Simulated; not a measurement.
# The valence band of Na3WClO4 as photoemission sees it, part 3 of 4

What would valence photoemission of Na3WClO4 look like, and what sets its shape? Spin–orbit coupling is left out of the bands throughout.

DFT, PBE, plane-wave PAW, default files, scalar-relativistic (the session's first sound run).

So far, gap on the k-mesh (eV): step 2 (the base run, PBE) 4.73; step 3 (with a Hubbard U, PBE+U) 4.70.

### Step 4. With LDA

This step: DFT, LDA, plane-wave PAW, default files, scalar-relativistic.

The run is repeated with LDA on the same cell, to see how much the levels hang on the functional.

input.yaml reads:

```yaml
crystal:
  lattice:
    - [7.5181, 0.0, 0.0]
    - [0.0, 7.5181, 0.0]
    - [0.0, 0.0, 5.36]
  atoms:
    - { symbol: W, position: [0.5, 0.5, 0.5], spin: 0.6 }
    - { symbol: W, position: [0.0, 0.0, 0.5], spin: -0.6 }
    - { symbol: Cl, position: [0.0, 0.5, 0.1565] }
    - { symbol: Cl, position: [0.5, 0.0, 0.8435] }
    - { symbol: Na, position: [0.75, 0.75, 0.0] }
    - { symbol: Na, position: [0.25, 0.75, 0.0] }
    - { symbol: Na, position: [0.25, 0.25, 0.0] }
    - { symbol: Na, position: [0.75, 0.25, 0.0] }
    - { symbol: Na, position: [0.0, 0.5, 0.6397] }
    - { symbol: Na, position: [0.5, 0.0, 0.3603] }
    - { symbol: O, position: [0.0, 0.8111, 0.6981] }
    - { symbol: O, position: [0.6889, 0.5, 0.6981] }
    - { symbol: O, position: [0.0, 0.1889, 0.6981] }
    - { symbol: O, position: [0.3111, 0.5, 0.6981] }
    - { symbol: O, position: [0.5, 0.6889, 0.3019] }
    - { symbol: O, position: [0.1889, 0.0, 0.3019] }
    - { symbol: O, position: [0.5, 0.3111, 0.3019] }
    - { symbol: O, position: [0.8111, 0.0, 0.3019] }
magnetization:
  spin_polarized: true
kpoints:
  mp_grid: { grid: [4, 4, 4] }
  band_path:
    path:
      - [[0.0, 0.0, 0.0], [0.0, 0.5, 0.0], [0.5, 0.5, 0.0], [0.0, 0.0, 0.0], [0.0, 0.0, 0.5], [0.0, 0.5, 0.5], [0.5, 0.5, 0.5], [0.0, 0.0, 0.5]]
      - [[0.0, 0.5, 0.0], [0.0, 0.5, 0.5]]
      - [[0.5, 0.5, 0.0], [0.5, 0.5, 0.5]]
    npoints: 6
scf:
  occupations: { method: fermi_dirac, width: 0.02 }
  n_extra_bands: 40
hamiltonian:
  xc: lda
  pseudopotentials: { kind: paw }
output:
  forces: true
  stress: true
  dos:
    projected:
      site_lists:
        W1: [0, 1]
        Cl3: [2, 3]
        Na5: [4, 5, 6, 7]
        Na9: [8, 9]
        O11: [10, 11, 12, 13, 14, 15, 16, 17]
    de: 0.05
    e_range: [-30, 12]
    nscf_kmesh: { grid: [6, 6, 8] }
  fatbands: true
```

Started as:

```console
$ dft run input.yaml --threads 4 --pin off --max-ram 8192MiB --backend cpu --events-out ev --progress --plain --runs-dir out
```

Numbers of over 12 decimals in the logs are rounded to 6 here.

Output:

```text
[...]
Crystal: 18 atoms, lattice volume = 302.957 Å³
Basis set: ecut = 420 eV, 5929 PW (Γ)
Bands: 112, of which v1, the nominal top of the filled ones, is band 72 counted from 1 (71 counted from 0)
Symmetry: 8 space group operations
[...]
k-points: 18 of 64 (time reversal used)
[...]
Starting moments: Σ|m| = 1.2 μB on 2 of 18 sites
[...]
SCF iter   1: F=—  HF=-35618.405827 eV  |F-HF|=—  |Δ(HF+E_count)|=         —  Δρ=4.12e-2 (↑4.12e-2 ↓4.12e-2)  dr2=2.96e1  dr2_m=1.25e-1  M=0.000 μB ∫|m|=0.070 μB  β_m=0.30  ethr=3.10e-3  ⟨swp⟩=6.0  Hψ=16732  notcnv=0  defer=211
[...]
SCF iter  11: F=-35606.441535 eV  HF=-35606.441535 eV  |F-HF|=1.46e-8  |Δ(HF+E_count)|=   1.31e-8  Δρ=1.30e-6 (↑1.30e-6 ↓1.26e-6)  dr2=1.89e-8  dr2_m=1.01e-12  M=0.000 μB ∫|m|=0.000 μB  ethr=6.94e-11  ⟨swp⟩=11.4  Hψ=25421  notcnv=0
SCF 1 converged in 11 iterations: F = -35606.441535 eV  dr2 = 1.89e-8
[...]
SCF converged after 11 iterations
Magnetization: 0.0000 μB (72.0000 up, 72.0000 down)
Absolute magnetization: 0.0000 μB (∫|ρ↑−ρ↓|, with the PAW one-centre terms)
[...]
Per-site moments (μB) at R_I (Å): [(-5.59375653824004e-8, 0.731456), (5.3488566097996204e-8, 0.731456), (2.331860807952327e-9, 1.068355), (2.331860828159192e-9, 1.0683552), (-2.8558232232632427e-13, 1.040461), (-2.8563848529715847e-13, 1.040461), (-2.8556145343895516e-13, 1.040461), (-2.855318984880798e-13, 1.040461), (1.0178712070361808e-10, 0.973391), (1.0178710816802526e-10, 0.973391), (-8.625760457571293e-8, 0.731456), (8.380725986615317e-8, 0.731456), (-8.625760457740334e-8, 0.731456), (8.380725986089945e-8, 0.731456), (8.38072599262379e-8, 0.731456), (-8.625760463790027e-8, 0.731456), (8.380725983554296e-8, 0.731456), (-8.62576046486529e-8, 0.731456)]
Free energy (F): -35606.441535 eV
[...]
Internal energy: -35606.441535 eV  (E = F + TS)
E sigma→0 (E₀):  -35606.441535 eV
Fermi energy:    4.445682 eV
[...]
--- Forces (eV/Å), atoms counted from 1 ---
  atom   1  W     -0.00000000     0.00000000     0.00000000
  atom   2  W      0.00000000     0.00000000     0.00000000
  atom   3  Cl     0.00000000     0.00000000    -0.10989195
  atom   4  Cl    -0.00000000     0.00000000     0.10989195
  atom   5  Na     0.00000428     0.00000428    -0.00000000
  atom   6  Na    -0.00000428     0.00000428     0.00000000
  atom   7  Na    -0.00000428    -0.00000428     0.00000000
  atom   8  Na     0.00000428    -0.00000428    -0.00000000
  atom   9  Na    -0.00000000     0.00000000     0.05666663
  atom  10  Na     0.00000000     0.00000000    -0.05666663
  atom  11  O     -0.00000000    -0.38052955     0.25025817
  atom  12  O      0.38057495     0.00000000     0.25028883
  atom  13  O     -0.00000000     0.38052955     0.25025817
  atom  14  O     -0.38057495     0.00000000     0.25028883
  atom  15  O      0.00000000     0.38057495    -0.25028883
  atom  16  O      0.38052955     0.00000000    -0.25025817
  atom  17  O      0.00000000    -0.38057495    -0.25028883
  atom  18  O     -0.38052955     0.00000000    -0.25025817
  max |Σ_I F_I| component: 0.00e0 eV/Å
--- Stress (GPa, compression-positive) ---
       -2.089877       0.000000       0.000000
        0.000000      -2.089877       0.000000
        0.000000       0.000000      -1.982791
  P = ⅓ Tr σ = -2.0542 GPa (-20.542 kbar)
--- Band table (eV; the first three rows and the last of 36) ---
  k-point 0 ↑: bands = [... 68 lower, 1.8646, 2.0289, 2.0289, 2.1549, 6.6503, 7.3292, 7.5819, 7.7364, ... 36 higher]
  k-point 1 ↑: bands = [... 68 lower, 2.0014, 2.0945, 2.0945, 2.1446, 7.2046, 7.4480, 7.7365, 7.8390, ... 36 higher]
  k-point 2 ↑: bands = [... 68 lower, 2.1086, 2.1341, 2.1698, 2.1698, 7.5707, 7.7603, 7.9467, 8.0408, ... 36 higher]
  k-point 17 ↓: bands = [... 68 lower, 1.9705, 1.9706, 2.1715, 2.1715, 7.6987, 7.6987, 8.0015, 8.0015, ... 36 higher]
```

Elapsed: 6.3 min, on 4 threads of Arm Neoverse V2, shared host; peak memory 2.2 GiB.

Numbers from this step:

```
free energy                                    : -35606.4415 eV
Fermi energy                                   : 4.446 eV
pressure                                       : -2.054 GPa
gap on the k-mesh                              : 4.479 eV
share of occupied states in no projected shell : 0.005 of the occupied states in the window
gap on the path                                : 4.479 eV
least direct gap on the path                   : 4.495 eV
```

The electronic bands at the labelled points (eV, zero at the valence-band maximum; # counts the bands kept):

```csv
point,up #26,up #28,up #29,up #30,down #26,down #28,down #29,down #30
Γ,-0.31,-0.14,-0.14,-0.02,-0.31,-0.14,-0.14,-0.02
halfway,-0.33,-0.16,-0.14,-0.04,-0.33,-0.16,-0.14,-0.04
X,-0.36,-0.13,-0.10,-0.10,-0.36,-0.13,-0.10,-0.10
halfway,-0.19,-0.12,-0.10,-0.10,-0.19,-0.12,-0.10,-0.10
M,-0.11,-0.11,-0.10,-0.10,-0.11,-0.11,-0.10,-0.10
halfway,-0.21,-0.16,-0.13,-0.06,-0.21,-0.16,-0.13,-0.06
Γ,-0.31,-0.14,-0.14,-0.02,-0.31,-0.14,-0.14,-0.02
halfway,-0.17,-0.08,-0.08,-0.03,-0.17,-0.08,-0.08,-0.03
Z,-0.06,-0.04,0.00,0.00,-0.06,-0.04,0.00,0.00
halfway,-0.14,-0.04,-0.01,0.00,-0.14,-0.04,-0.01,0.00
R,-0.21,-0.12,0.00,0.00,-0.21,-0.12,0.00,0.00
halfway,-0.30,-0.14,-0.01,-0.01,-0.30,-0.14,-0.01,-0.01
A,-0.24,-0.20,0.00,0.00,-0.24,-0.20,0.00,0.00
halfway,-0.22,-0.07,-0.01,0.00,-0.22,-0.07,-0.01,0.00
Z,-0.06,-0.04,0.00,0.00,-0.06,-0.04,0.00,0.00
jump to X,-0.36,-0.13,-0.10,-0.10,-0.36,-0.13,-0.10,-0.10
halfway,-0.28,-0.14,-0.06,-0.06,-0.28,-0.14,-0.06,-0.06
R,-0.21,-0.12,0.00,0.00,-0.21,-0.12,0.00,0.00
jump to M,-0.11,-0.11,-0.10,-0.10,-0.11,-0.11,-0.10,-0.10
halfway,-0.22,-0.16,-0.05,-0.05,-0.22,-0.16,-0.05,-0.05
A,-0.24,-0.20,0.00,0.00,-0.24,-0.20,0.00,0.00
```

Of the projections kept (W s, W d, Cl p, Na s, O s, O p, not projected), the largest for each band there; the rest of the weight can lie on other orbitals:

```csv
point,up #26,up #28,up #29,up #30,down #26,down #28,down #29,down #30
Γ,O p 0.98,O p 0.91,O p 0.91,O p 0.99,O p 0.98,O p 0.91,O p 0.91,O p 0.99
X,O p 0.74,O p 0.74,O p 0.98,O p 0.98,O p 0.74,O p 0.74,O p 0.98,O p 0.98
M,O p 0.85,O p 0.99,O p 0.57,O p 0.57,O p 0.85,O p 0.99,O p 0.57,O p 0.57
Γ,O p 0.98,O p 0.91,O p 0.91,O p 0.99,O p 0.98,O p 0.91,O p 0.91,O p 0.99
Z,O p 0.71,O p 0.99,O p 0.95,O p 0.95,O p 0.71,O p 0.99,O p 0.95,O p 0.95
R,O p 0.69,O p 0.96,O p 0.89,O p 0.89,O p 0.69,O p 0.96,O p 0.89,O p 0.89
```

The two runs compared:

```csv
quantity,this run,base run,difference
gap on the path (eV),4.4787,4.7328,-0.254
least direct gap on the path (eV),4.4954,4.7505,-0.255
gap on the k-mesh (eV),4.4787,4.7328,-0.254
```

The two runs differ clearly in the least direct gap on the path: 4.50 eV against 4.75 eV.

At this level the gap is 4.48 eV on the path. The starting moments have collapsed: the run ends non-magnetic.

### Step 5. With RPBE

This step: DFT, RPBE, plane-wave PAW, default files, scalar-relativistic.

The run is repeated with RPBE on the same cell, to see how much the levels hang on the functional.

input.yaml: that of step 4 with these lines changed.

```diff
@@ -38,3 +38,3 @@
 hamiltonian:
-  xc: lda
+  xc: rpbe
   pseudopotentials: { kind: paw }
```

Output:

```text
[...]
Crystal: 18 atoms, lattice volume = 302.957 Å³
Basis set: ecut = 420 eV, 5929 PW (Γ), exchange–correlation on 108×108×72 points (8 copies of the dense FFT grid, shifted against one another)
Bands: 112, of which v1, the nominal top of the filled ones, is band 72 counted from 1 (71 counted from 0)
Symmetry: 8 space group operations
[...]
k-points: 18 of 64 (time reversal used)
[...]
Starting moments: Σ|m| = 1.2 μB on 2 of 18 sites
[...]
SCF iter   1: F=—  HF=-36479.871987 eV  |F-HF|=—  |Δ(HF+E_count)|=         —  Δρ=4.48e-2 (↑4.48e-2 ↓4.48e-2)  dr2=3.22e1  dr2_m=1.20e-1  M=0.000 μB ∫|m|=0.137 μB  β_m=0.30  ethr=3.10e-3  ⟨swp⟩=6.0  Hψ=17269  notcnv=0  defer=207
[...]
SCF iter  10: F=-36468.298834 eV  HF=-36468.298834 eV  |F-HF|=1.57e-8  |Δ(HF+E_count)|=   3.41e-7  Δρ=1.05e-6 (↑1.03e-6 ↓1.05e-6)  dr2=1.44e-8  dr2_m=2.40e-11  M=0.000 μB ∫|m|=0.000 μB  ethr=6.94e-11  ⟨swp⟩=11.4  Hψ=26211  notcnv=0
SCF 1 converged in 10 iterations: F = -36468.298834 eV  dr2 = 1.44e-8
[...]
SCF converged after 10 iterations
Magnetization: 0.0000 μB (72.0000 up, 72.0000 down)
Absolute magnetization: 0.0000 μB (∫|ρ↑−ρ↓|, with the PAW one-centre terms)
[...]
Per-site moments (μB) at R_I (Å): [(-3.9873532750780247e-7, 0.731456), (3.942143153991391e-7, 0.731456), (3.8739434413768115e-9, 1.068355), (3.873943141894229e-9, 1.0683552), (-8.037083313645743e-11, 1.040461), (-8.037083658957796e-11, 1.040461), (-8.037090513068991e-11, 1.040461), (-8.037090324607504e-11, 1.040461), (-9.808146852890728e-11, 0.973391), (-9.808156187624799e-11, 0.973391), (-6.107487489126717e-7, 0.731456), (6.102639836311006e-7, 0.731456), (-6.107487490008091e-7, 0.731456), (6.102639836786325e-7, 0.731456), (6.102639835509337e-7, 0.731456), (-6.107487489123328e-7, 0.731456), (6.102639834544545e-7, 0.731456), (-6.107487488629581e-7, 0.731456)]
Free energy (F): -36468.298834 eV
[...]
Internal energy: -36468.298834 eV  (E = F + TS)
E sigma→0 (E₀):  -36468.298834 eV
Fermi energy:    5.253290 eV
[...]
--- Forces (eV/Å), atoms counted from 1 ---
  atom   1  W     -0.00000000     0.00000000     0.00000000
  atom   2  W      0.00000000     0.00000000     0.00000000
  atom   3  Cl     0.00000000     0.00000000     0.01486476
  atom   4  Cl    -0.00000000     0.00000000    -0.01486476
  atom   5  Na    -0.00000029    -0.00000029    -0.00000000
  atom   6  Na     0.00000029    -0.00000029     0.00000000
  atom   7  Na     0.00000029     0.00000029     0.00000000
  atom   8  Na    -0.00000029     0.00000029    -0.00000000
  atom   9  Na    -0.00000000     0.00000000     0.00235257
  atom  10  Na     0.00000000     0.00000000    -0.00235257
  atom  11  O     -0.00000000    -0.89857027     0.70625832
  atom  12  O      0.89856756     0.00000000     0.70625658
  atom  13  O     -0.00000000     0.89857027     0.70625832
  atom  14  O     -0.89856756     0.00000000     0.70625658
  atom  15  O      0.00000000     0.89856756    -0.70625658
  atom  16  O      0.89857027     0.00000000    -0.70625832
  atom  17  O      0.00000000    -0.89856756    -0.70625658
  atom  18  O     -0.89857027     0.00000000    -0.70625832
  max |Σ_I F_I| component: 1.11e-16 eV/Å
--- Stress (GPa, compression-positive) ---
        5.945148       0.000000       0.000000
        0.000000       5.945148       0.000000
        0.000000       0.000000       6.163687
  P = ⅓ Tr σ = 6.0180 GPa (60.180 kbar)
--- Band table (eV; the first three rows and the last of 36) ---
  k-point 0 ↑: bands = [... 68 lower, 2.4557, 2.5991, 2.5991, 2.7217, 7.6997, 8.0647, 8.3699, 8.5390, ... 36 higher]
  k-point 1 ↑: bands = [... 68 lower, 2.5559, 2.6669, 2.6669, 2.7122, 8.1674, 8.2000, 8.5637, 8.5718, ... 36 higher]
  k-point 2 ↑: bands = [... 68 lower, 2.6399, 2.7025, 2.7355, 2.7355, 8.2724, 8.4876, 8.6128, 8.7163, ... 36 higher]
  k-point 17 ↓: bands = [... 68 lower, 2.5295, 2.5295, 2.7405, 2.7405, 8.3983, 8.3983, 8.6802, 8.6802, ... 36 higher]
```

Elapsed: 6.3 min, on 4 threads; peak memory 2.3 GiB; 25 min of CPU time.

Numbers from this step:

| Item | Value |
| --- | --- |
| free energy | -36468.2988 eV |
| Fermi energy | 5.253 eV |
| pressure | 6.018 GPa |
| gap on the k-mesh | 4.959 eV |
| share of occupied states in no projected shell | 0.0046 of the occupied states in the window |
| gap on the path | 4.959 eV |
| least direct gap on the path | 4.978 eV |

Electronic bands along the path, in eV, zero at the valence-band maximum; # counts the bands kept:

```csv
point,up #26,up #28,up #29,up #30,down #26,down #28,down #29,down #30
Γ,-0.28,-0.14,-0.14,-0.02,-0.28,-0.14,-0.14,-0.02
halfway,-0.30,-0.16,-0.13,-0.04,-0.30,-0.16,-0.13,-0.04
X,-0.35,-0.15,-0.09,-0.09,-0.35,-0.15,-0.09,-0.09
halfway,-0.22,-0.15,-0.10,-0.10,-0.22,-0.15,-0.10,-0.10
M,-0.15,-0.13,-0.10,-0.10,-0.15,-0.13,-0.10,-0.10
halfway,-0.20,-0.16,-0.12,-0.06,-0.20,-0.16,-0.12,-0.06
Γ,-0.28,-0.14,-0.14,-0.02,-0.28,-0.14,-0.14,-0.02
halfway,-0.18,-0.07,-0.07,-0.03,-0.18,-0.07,-0.07,-0.03
Z,-0.10,-0.04,-0.01,-0.01,-0.10,-0.04,-0.01,-0.01
halfway,-0.15,-0.04,-0.02,-0.01,-0.15,-0.04,-0.02,-0.01
R,-0.25,-0.11,-0.01,-0.01,-0.25,-0.11,-0.01,-0.01
halfway,-0.31,-0.15,-0.01,-0.01,-0.31,-0.15,-0.01,-0.01
A,-0.24,-0.21,0.00,0.00,-0.24,-0.21,0.00,0.00
halfway,-0.21,-0.08,-0.02,0.00,-0.21,-0.08,-0.02,0.00
Z,-0.10,-0.04,-0.01,-0.01,-0.10,-0.04,-0.01,-0.01
jump to X,-0.35,-0.15,-0.09,-0.09,-0.35,-0.15,-0.09,-0.09
halfway,-0.29,-0.14,-0.06,-0.06,-0.29,-0.14,-0.06,-0.06
R,-0.25,-0.11,-0.01,-0.01,-0.25,-0.11,-0.01,-0.01
jump to M,-0.15,-0.13,-0.10,-0.10,-0.15,-0.13,-0.10,-0.10
halfway,-0.24,-0.17,-0.04,-0.04,-0.24,-0.17,-0.04,-0.04
A,-0.24,-0.21,0.00,0.00,-0.24,-0.21,0.00,0.00
```

Of the projections kept (W s, W d, Cl p, Na s, O s, O p, not projected), the largest for each band there; the rest of the weight can lie on other orbitals:

```csv
point,up #26,up #28,up #29,up #30,down #26,down #28,down #29,down #30
Γ,O p 0.98,O p 0.94,O p 0.94,O p 0.99,O p 0.98,O p 0.94,O p 0.94,O p 0.99
X,O p 0.98,O p 0.84,O p 0.98,O p 0.98,O p 0.98,O p 0.84,O p 0.98,O p 0.98
M,O p 0.65,O p 0.91,O p 0.99,O p 0.99,O p 0.65,O p 0.91,O p 0.99,O p 0.99
Γ,O p 0.98,O p 0.94,O p 0.94,O p 0.99,O p 0.98,O p 0.94,O p 0.94,O p 0.99
Z,O p 0.80,O p 0.99,O p 0.97,O p 0.97,O p 0.80,O p 0.99,O p 0.97,O p 0.97
R,O p 0.77,O p 0.97,O p 0.94,O p 0.94,O p 0.77,O p 0.97,O p 0.94,O p 0.94
```

The DOS has structure finer than the step of the table below, so its rows give means over 1 eV, whole bins alone (the curve runs from -22.3 to 14.5 eV). Peaks (eV: height): total -20.8: 221, -20.0: 80, -15.5: 63.0, -12.5: 40; O 2p -3.1: 20.8, -2.8: 18.0, -0.5: 21.7, -0.1: 34.7; Cl 3p -0.9: 16.1; W 5d -3.1: 9.85, 5.6: 10.1, 7.3: 9.73, 7.5: 9.92; Cl 3s -12.5: 37.4.

* holds the states left over by the projection beside any projected weight of its own, shared among the starred shells. The DOS by E, zero at the valence-band maximum; means over each step; 7 of 11 lines; values in states/eV/cell:

```csv
E (eV),total,O 2p,Cl 3p,W 5d,Cl 3s,Na 3s,O 2s
-21,24.0,0.0168,0.00948,0.00399,0.00441,0.0126,0.0236
-20,12.0,0.0159,0.00776,0.00336,0.00491,0.00828,0.0353
-19,0,0,0,0,0,0,0
-18,0,0,0,0,0,0,0
-17,0,0,0,0,0,0,0
-16,10.5,0.0781,6.6e-4,0.714,1.4e-4,0.303,8.67
-15,5.46,0.0172,3.0e-4,0.569,4.3e-5,0.0526,4.66
-14,0,0,0,0,0,0,0
-13,2.03,0.00115,1.9e-4,0.00165,1.89,0.114,0.00570
-12,1.97,0.00112,1.9e-4,0.00161,1.85,0.111,0.00556
-11,0,0,0,0,0,0,0
-10,0,0,0,0,0,0,0
-9,0,0,0,0,0,0,0
-8,0,0,0,0,0,0,0
-7,0,0,0,0,0,0,0
-6,0,0,0,0,0,0,0
-5,0,0,0,0,0,0,0
-4,0,0,0,0,0,0,0
-3,19.9,12.2,0.259,6.24,0.0181,0.449,0.494
-2,4.59,3.55,0.414,0.126,0.00258,0.0632,0.162
-1,19.6,9.92,8.73,0.120,0.00795,0.382,0.0971
0,15.9,13.5,2.13,0.0110,0.00152,0.0441,0.0260
1,0,0,0,0,0,0,0
2,0,0,0,0,0,0,0
3,0,0,0,0,0,0,0
4,0,0,0,0,0,0,0
5,1.21,0.308,0.00760,0.537,0.0106,0.212,0.0388
6,7.84,2.48,0.0302,3.95,0.0325,0.602,0.153
7,11.8,2.94,0.0770,4.88,0.0527,0.920,0.638
8,4.25,0.862,0.0384,1.25,0.0332,0.773,0.218
9,5.22,0.224,0.0926,0.186,0.0415,2.68,0.160
10,6.77,0.228,0.0549,0.212,0.0243,2.35,0.0795
11,10.5,0.254,0.0403,0.205,0.0109,1.17,0.0410
12,7.70,0.135,0.0387,0.106,0.00344,0.618,0.0346
13,8.12,0.126,0.0218,0.0932,0.00286,0.372,0.0383
```

Side by side:

```csv
quantity,this run,base run,difference
gap on the path (eV),4.9592,4.7328,0.226
least direct gap on the path (eV),4.978,4.7505,0.228
gap on the k-mesh (eV),4.9592,4.7328,0.226
```

One result that differs is the least direct gap on the path, 4.98 eV against 4.75 eV.

At this level the gap is 4.96 eV on the path. The starting moments have collapsed: the run ends non-magnetic.

(Continued in part 4 of 4.)

[Logs are printed without paths, hosts, clocks, repeated set-up lines and the standing remarks that a program may print on its own settings, such as how far it seeks lower states.]

[Hosts, paths, dates, database ids (printed as entryN), source tags and the programs' standing remarks are cut or masked in the printed files.]

[Maps of the electrostatic potential energy from the program leave out the sawtooth potential of an applied field or a dipole correction, so their vacuum need not be flat; work functions include it.]

[Peak lists hold at most the 14 tallest peaks of each spectrum; further lines can be left out.]
